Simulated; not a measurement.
# Barriers and T(E) in SiC/GaN/TiC, part 5 of 5

Is SiC/GaN/TiC a contact for electrons or for holes? The semiconductor is SiC zinc blende(111), undoped, with its far face capped by hydrogen, and the metal is TiC rock salt(111), with GaN zinc blende(111) between them (whole bilayers). After relaxation the nearest pair at the metal is Ti–Ga at 3.01 Å, at a slant. The common net has a side of 3.097 Å, which strains the semiconductor by +0.0 %, the layer between by -3.7 % and the metal by +1.1 %, against typed lattice constants near PBE's. The first steps treat the bulk crystals alone.

PBE DFT, plane waves, PAW files (the session's first sound run).

So far, transmission at the Fermi level (a spin, zone mean): step 5 (T(E) from the semiconductor into the metal, atomic planes …) 0.00165; step 6 (35 atoms, atomic planes in the barrier 6, gap between the …) 6.9e-5. Also channels of the lower lead: step 5 0.0278.

### 9. The first cell with another functional, cutoff 500 eV

This step: r2SCAN DFT, plane waves, PAW files; ballistic transmission by layer matching between semi-infinite leads.

System of this step: SiC/GaN/TiC. The cell holds 33 atoms: 14 C, 7 Si, 2 N, 2 Ga, 7 Ti and 1 H. Its edges and angles: a = 3.097 Å, b = 3.097 Å, c = 54.625 Å, α = 90.0°, β = 90.0°, γ = 120.0°. Regions: left electrode, 14 atoms (7 C and 7 Si); barrier, 4 atoms (2 N and 2 Ga); right electrode, 14 atoms (7 Ti and 7 C). Vacuum lies along c.

r2SCAN opens the gap somewhat, so the first cell is run again with it to see how the barriers share the change.

Input file input.yaml:

```yaml
crystal:
  lattice:
    - [3.097, 0.0, 0.0]
    - [-1.5485, 2.6820806755, 0.0]
    - [0.0, 0.0, 54.6245527421]
  atoms:
    - { symbol: C, position: [0.66666667, 0.33333333, 0.148284967] }
    - { symbol: Si, position: [0.0, 0.0, 0.1598568573] }
    - { symbol: C, position: [0.0, 0.0, 0.1945768322] }
    - { symbol: Si, position: [0.33333333, 0.66666667, 0.2061487225] }
    - { symbol: C, position: [0.33333333, 0.66666667, 0.2408686973] }
    - { symbol: Si, position: [0.66666667, 0.33333333, 0.2524405877] }
    - { symbol: C, position: [0.66666667, 0.33333333, 0.2871605625] }
    - { symbol: Si, position: [0.0, 0.0, 0.2987324529] }
    - { symbol: C, position: [0.0, 0.0, 0.3334524277] }
    - { symbol: Si, position: [0.33333333, 0.66666667, 0.345024318] }
    - { symbol: C, position: [0.33333333, 0.66666667, 0.3797442929] }
    - { symbol: Si, position: [0.66666667, 0.33333333, 0.3913161832] }
    - { symbol: C, position: [0.66666667, 0.33333333, 0.4262440454] }
    - { symbol: Si, position: [0.0, 0.0, 0.4372879881] }
    - { symbol: "N", position: [0.0, 0.0, 0.4698862842] }
    - { symbol: Ga, position: [0.33333333, 0.66666667, 0.4843344925] }
    - { symbol: "N", position: [0.33333333, 0.66666667, 0.5190287257] }
    - { symbol: Ga, position: [0.66666667, 0.33333333, 0.5345246678] }
    - { symbol: Ti, position: [0.0, 0.0, 0.5788756482] }
    - { symbol: C, position: [0.33333333, 0.66666667, 0.5980641775] }
    - { symbol: Ti, position: [0.66666667, 0.33333333, 0.6215340628] }
    - { symbol: C, position: [0.0, 0.0, 0.6442902841] }
    - { symbol: Ti, position: [0.33333333, 0.66666667, 0.6670465055] }
    - { symbol: C, position: [0.66666667, 0.33333333, 0.6898027268] }
    - { symbol: Ti, position: [0.0, 0.0, 0.7125589482] }
    - { symbol: C, position: [0.33333333, 0.66666667, 0.7353151695] }
    - { symbol: Ti, position: [0.66666667, 0.33333333, 0.7580713909] }
    - { symbol: C, position: [0.0, 0.0, 0.7808276123] }
    - { symbol: Ti, position: [0.33333333, 0.66666667, 0.8035838336] }
    - { symbol: C, position: [0.66666667, 0.33333333, 0.826340055] }
    - { symbol: Ti, position: [0.0, 0.0, 0.8490962763] }
    - { symbol: C, position: [0.33333333, 0.66666667, 0.8718524977] }
    - { symbol: H, position: [0.66666667, 0.33333333, 0.1281475023] }
kpoints:
  mp_grid: { grid: [12, 12, 1] }
scf:
  occupations: { method: fermi_dirac, width: 0.1 }
  max_iter: 150
hamiltonian:
  xc: r2scan
efield:
  axis: 3
  dipole_correction: true
output:
  transmission:
    kmesh: [18, 18]
    e_range: [-2.5, 2.5]
    de: 0.05
    leads: [[5, 7], [25, 27]]
  dos: { projected: true, e_range: [-6, 5], de: 0.05 }
  write_potential: true
  write_density: true
  volumetric_format: npy
```

Started as:

```sh
dft run input.yaml --threads 4 --pin off --max-ram 16384MiB --backend cpu --events-out ev --progress --plain --runs-dir out
```

Numbers of over 12 decimals in the logs are rounded to 6 here.

Output:

```text
[...]
Crystal: 33 atoms, lattice volume = 453.734 Å³
Basis set: ecut = 500 eV, 11599 PW (Γ), exchange–correlation on 96×96×1600 points (64 copies of the dense FFT grid, shifted against one another)
Bands: 136, of which v1, the nominal top of the filled ones, is band 103 counted from 1 (102 counted from 0)
Symmetry: 6 space group operations
[...]
k-points: 19 of 144 (time reversal used)
[...]
SCF iter   1: F=—  HF=-33908.575453 eV  |F-HF|=—  |Δ(HF+E_count)|=         —  Δρ=1.72e-2  dr2=3.78e1  dr2_τ=2.46e0  ethr=1.77e-3  p=-0.139 e·Å  D=-5.53e-2 V/Å  ΔV_dip=3.02 eV  dr2_dipole=1.82e1  V_vac-E_F(+/−)=6.54/3.52 eV  ⟨swp⟩=9.8  Hψ=13540  notcnv=0  defer=102
[...]
SCF iter  16: F=-33908.893373 eV  HF=-33908.893373 eV  |F-HF|=2.20e-8  |Δ(HF+E_count)|=   8.19e-8  Δρ=2.33e-6  dr2=5.43e-8  dr2_τ=1.51e-9  ethr=4.88e-11  p=-0.197 e·Å  D=-7.84e-2 V/Å  ΔV_dip=4.28 eV  dr2_dipole=2.74e-9  V_vac-E_F(+/−)=6.87/2.59 eV  ⟨swp⟩=18.1  Hψ=12947  notcnv=0
[...]
SCF 1 converged in 16 iterations: F = -33908.893373 eV  dr2 = 5.43e-8
[...]
transmission: 146 of 1406 steps passed
transmission: 282 of 1406 steps passed
[...]
transmission: 1406 of 1406 steps passed
[...]
SCF converged after 16 iterations
Free energy (F): -33908.893373 eV
[...]
Internal energy: -33908.699240 eV  (E = F + TS)
E sigma→0 (E₀):  -33908.796306 eV
Entropy (-TS):   -0.194133 eV (-5.883 meV/atom)
Fermi energy:    8.228815 eV
Dipole field:    D = -0.078432 V/Å  (p = -0.196667 e·Å, saw-weighted, corrected)
Work function:   Φ+ = 6.8764 eV   Φ− = 2.5923 eV
[...]
--- Band table (eV; the first three rows and the last of 19) ---
  k-point 0: bands = [... 99 lower, 8.1519, 8.8306, 8.8732, 8.8732, 9.2463, 9.2463, 9.4421, 9.4421, ... 29 higher]
  k-point 1: bands = [... 99 lower, 7.9886, 8.2295, 8.7638, 8.7653, 9.0147, 9.0214, 9.1860, 9.5022, ... 29 higher]
  k-point 2: bands = [... 99 lower, 7.5896, 7.6221, 8.2919, 8.4703, 8.7070, 8.9565, 9.2532, 9.2777, ... 29 higher]
  k-point 18: bands = [... 99 lower, 6.0739, 6.5684, 7.4495, 7.9947, 8.4846, 9.5110, 10.0344, 10.5352, ... 29 higher]
--- Transmission ---
  basis      : 85 plane waves across, 38 finite elements along
  points     : 37, standing for a mesh of 18 x 18
[...]
channels       : 2.777778e-2 a spin
[...]
slowest decay  : 0.0826 /Å at (0.4444, 0.0556)
[...]
channels       : 3.888889e-1 a spin
[...]
slowest decay  : 0.0248 /Å at (0.2222, 0.0556)
  junction   : crystal 0 to crystal 1, 16.95 to 38.83 Å
    transmission   : 3.986244e-3 a spin
[...]
```

Run time: 3.4 min. Hardware: 4 threads of Arm Neoverse V2, shared host; peak memory 3.6 GiB.

Numbers from this step:

```
free energy                                         : -33908.8934 eV
Fermi energy                                        : 8.229 eV
transmission at the Fermi level (a spin, zone mean) : 0.003986
channels of the upper lead                          : 0.3889
potential step in the lower lead                    : 88.8 meV
potential step in the upper lead                    : 49.9 meV
```

One spin. Transmission, zone mean against energy, zero at the Fermi level:

```tsv
energy (eV)	transmission, zone mean
-2.400	0.0285
-2.200	0.0287
-2.000	0.0122
-1.800	0
-1.600	0
-1.400	0
-1.200	0
-1.000	0
-0.800	0
-0.600	0
-0.400	0
-0.200	0
0.000	0.00399
0.200	0.00553
0.400	0.0302
0.600	0.0838
0.700	0.141
0.800	0.122
1.000	0.0630
1.200	0.0287
1.400	0.0181
1.600	0.0147
1.800	0.0140
2.000	0.0494
2.200	0.0477
2.400	0.0947
```

One spin. The open channels, zone mean by energy, zero at the Fermi level:

```tsv
energy (eV)	lower lead	upper lead
-2.400	0.472	2.12
-2.200	0.306	1.95
-2.000	0.157	1.81
-1.800	0	1.62
-1.600	0	1.42
-1.400	0	1.31
-1.200	0	1.06
-1.000	0	0.963
-0.800	0	0.778
-0.600	0	0.630
-0.400	0	0.444
-0.200	0	0.287
0.000	0.0278	0.389
0.200	0.0648	0.407
0.400	0.120	0.537
0.600	0.139	0.630
0.800	0.176	0.772
1.000	0.269	0.880
1.200	0.306	0.948
1.400	0.343	1.11
1.600	0.472	1.18
1.800	0.528	1.28
2.000	0.602	1.40
2.200	0.639	1.38
2.400	0.75	1.67
```

Transmission over k1 and k2. At 0.0000 eV from the Fermi level.

Ten even steps from '_' (0.000) to '@' (0.192):
```
__@@______________@@________________
____________________________________
____________________________________
____________________________________
____________________________________
____________________________________
____________________________________
____________________________________
::@@______________________________@@
____________________________________
____________________________________
____________________________________
____________________________________
____________________________________
____________________________________
____________________________________
__________________@@______________@@
::________________::________________
```
Columns: k1 (b1) from -0.5 to 0.444; rows upwards: k2 (b2) from -0.5 to 0.444.

Projected DOS an atom over height of the atomic layer and energy from the Fermi level. Layers: H C Si C Si C Si C Si C Si C Si C Si N Ga N Ga Ti C Ti C Ti C Ti C Ti C Ti C Ti C; projections on atoms miss part of the total, and the computed bands can run out at the top of the range; a column is the mean of 3 neighbouring layers, the last of those left over.

Ten even steps from '0' (0.00 states/eV) to '9' (1.90 states/eV), each cell a mean:
```
00000011110
11111123235
11111139795
01111127484
00001138473
00000034242
00000023131
00000021121
00000041011
00000010014
00000011002
00000000113
00000011112
00000232223
01000114443
12110236674
13221254433
13232222222
13232322331
13232321211
12222211010
12122100000
```
Columns: height of the atomic layer (Å) from 7.94 to 46.4 (not evenly spaced); rows upwards: energy from the Fermi level (eV) from -6 to 5.

The semiconductor's channels close between -1.90 and -0.10 eV. In the worse lead the potential repeats within 89 meV, which the program flags as too much for a lead, so a field runs through the lead, as a polar stacking gives, or the lead is short. At one or more of this run's solves the program warned of density in the dipole ramp over its bound, where dipole, forces and levels can be off.

### 10. A check of the settings

This step: PBE DFT, plane waves, PAW files; ballistic transmission by layer matching between semi-infinite leads; changed: output.transmission.e_range = [-0.02, 0.02], output.transmission.de = 0.01.

This run repeats an earlier one, its twin (the mis run, 4 atomic planes between the electrodes), with two settings changed (output.transmission.e_range, output.transmission.de; files written aside). The setting was drawn as a possible misstep, on purpose. Where the input is shown as a difference, that is against the step before, not the twin.

input.yaml, as its differences from that of step 9:

```diff
@@ -45,3 +45,3 @@
 hamiltonian:
-  xc: r2scan
+  xc: pbe
 efield:
@@ -52,4 +52,4 @@
     kmesh: [18, 18]
-    e_range: [-2.5, 2.5]
-    de: 0.05
+    e_range: [-0.02, 0.02]
+    de: 0.01
     leads: [[5, 7], [25, 27]]
```

Output:

```text
[...]
Crystal: 33 atoms, lattice volume = 453.734 Å³
Basis set: ecut = 420 eV, 8823 PW (Γ)
Bands: 136, of which v1, the nominal top of the filled ones, is band 103 counted from 1 (102 counted from 0)
Symmetry: 6 space group operations
[...]
k-points: 19 of 144 (time reversal used)
[...]
SCF iter   1: F=—  HF=-33823.307734 eV  |F-HF|=—  |Δ(HF+E_count)|=         —  Δρ=9.79e-3  dr2=2.66e1  ethr=1.77e-3  p=-0.139 e·Å  D=-5.53e-2 V/Å  ΔV_dip=3.02 eV  dr2_dipole=1.44e1  V_vac-E_F(+/−)=6.60/3.58 eV  ⟨swp⟩=9.2  Hψ=13186  notcnv=0  defer=73
[...]
SCF iter  15: F=-33823.037438 eV  HF=-33823.037439 eV  |F-HF|=3.16e-8  |Δ(HF+E_count)|=   1.19e-9  Δρ=1.83e-6  dr2=3.90e-8  ethr=4.88e-11  p=-0.181 e·Å  D=-7.22e-2 V/Å  ΔV_dip=3.94 eV  dr2_dipole=3.94e-9  V_vac-E_F(+/−)=6.70/2.76 eV  ⟨swp⟩=18.2  Hψ=11011  notcnv=0
[...]
SCF 1 converged in 15 iterations: F = -33823.037438 eV  dr2 = 3.90e-8
[...]
transmission: 133 of 1295 steps passed
transmission: 261 of 1295 steps passed
[...]
transmission: 1295 of 1295 steps passed
[...]
SCF converged after 15 iterations
Free energy (F): -33823.037438 eV
[...]
Internal energy: -33822.832155 eV  (E = F + TS)
E sigma→0 (E₀):  -33822.934797 eV
Entropy (-TS):   -0.205284 eV (-6.221 meV/atom)
Fermi energy:    8.131887 eV
Dipole field:    D = -0.072123 V/Å  (p = -0.180849 e·Å, saw-weighted, corrected)
Work function:   Φ+ = 6.6978 eV   Φ− = 2.7585 eV
[...]
--- Band table (eV; the first three rows and the last of 19) ---
  k-point 0: bands = [... 99 lower, 8.1001, 8.6517, 8.6747, 8.6747, 9.0642, 9.0642, 9.3460, 9.3460, ... 29 higher]
  k-point 1: bands = [... 99 lower, 7.9447, 8.1241, 8.5672, 8.6109, 8.8299, 8.8383, 9.0279, 9.3066, ... 29 higher]
  k-point 2: bands = [... 99 lower, 7.5166, 7.5915, 8.1037, 8.3536, 8.5484, 8.8100, 9.0687, 9.0901, ... 29 higher]
  k-point 18: bands = [... 99 lower, 6.1293, 6.7282, 7.4014, 7.9178, 8.3673, 9.3447, 9.8817, 10.2933, ... 29 higher]
--- Transmission ---
  basis      : 73 plane waves across, 35 finite elements along
  points     : 37, standing for a mesh of 18 x 18
[...]
channels       : 2.777778e-2 a spin
[...]
slowest decay  : 0.0804 /Å at (0.4444, 0.0556)
[...]
channels       : 4.351852e-1 a spin
[...]
slowest decay  : 0.0689 /Å at (0.5000, 0.0000)
  junction   : crystal 0 to crystal 1, 16.95 to 38.83 Å
    transmission   : 1.644684e-3 a spin
[...]
```

Elapsed: 87 s, on 4 threads; peak memory 2.4 GiB.

Residual by cycle:

cycle, log10 residual and a bar from the least value:
```
        1        1.4 ###########################
        2        2.4 ##############################
        4        1.1 ##########################
        5        0.0 #######################
        6       -1.2 ###################
        7       -0.8 ####################
        9       -2.0 ################
       10       -2.6 ###############
       11       -3.4 ############
       12       -4.5 #########
       14       -6.7 ##
       15       -7.4
```

The run finished. A setting was moved off its sound value on purpose, so it serves as a test and not as the result.

The fault put into the input: a range too narrow for a conductance (output.transmission.e_range = [-0.02, 0.02] and output.transmission.de = 0.01).

The two runs compared:

```tsv
quantity	this run	sound run	difference
transmission at the Fermi level (a spin, zone mean)	0.0016447	0.0016452	-4.7e-7
```

### 11. What came out

| Quantity | Value |
| --- | --- |
| valence edge of the semiconductor lead against the Fermi level, 4 planes | -1.55 eV |
| conduction edge of the semiconductor lead against the Fermi level, 4 planes | -0.10 eV |
| valence edge of the semiconductor lead against the Fermi level, 6 planes | -1.55 eV |
| conduction edge of the semiconductor lead against the Fermi level, 6 planes | -0.15 eV |
| valence edge of the semiconductor lead against the Fermi level, 8 planes | -1.55 eV |
| conduction edge of the semiconductor lead against the Fermi level, 8 planes | -0.15 eV |
| valence edge of the semiconductor lead against the Fermi level, r2SCAN | -1.90 eV |
| conduction edge of the semiconductor lead against the Fermi level, r2SCAN | -0.10 eV |

**Reading.** The metal's Fermi level lies at the conduction edge of the semiconductor (edges at -1.55 and -0.10 eV), so no Schottky barrier is left for electrons in the semiconductor, and the layer between limits the current. The edges are read from the typed mesh and energy grid, to 0.05 eV at best; the semiconductor's potential still steps by 90 meV a period, so they depend on where the lead is cut. Adding 4 atomic planes to the layer under the metal moves the conduction edge by -0.05 eV, about one grid step or less. r2SCAN moves the edges to -1.90 and -0.10 eV, 1.80 eV apart on the grid against 1.45 eV. The semiconductor is undoped and only a few nanometres thick, with its far face capped by hydrogen. A semilocal functional narrows gaps, and the two barriers add up to the gap, so their sum is too small. No spin-orbit coupling, phonons, disorder or image charges enter; the interfaces are ordered, one cell wide and lattice-matched by strain. Semilocal gaps are too small, which can bring a band edge of the barrier nearer to the Fermi level than it is.

[Logs are printed without paths, hosts, clocks, repeated set-up lines and the standing remarks that a program may print on its own settings, such as how far it seeks lower states.]

[Hosts, paths, dates, database ids (printed as entryN), source tags and the programs' standing remarks are cut or masked in the printed files.]
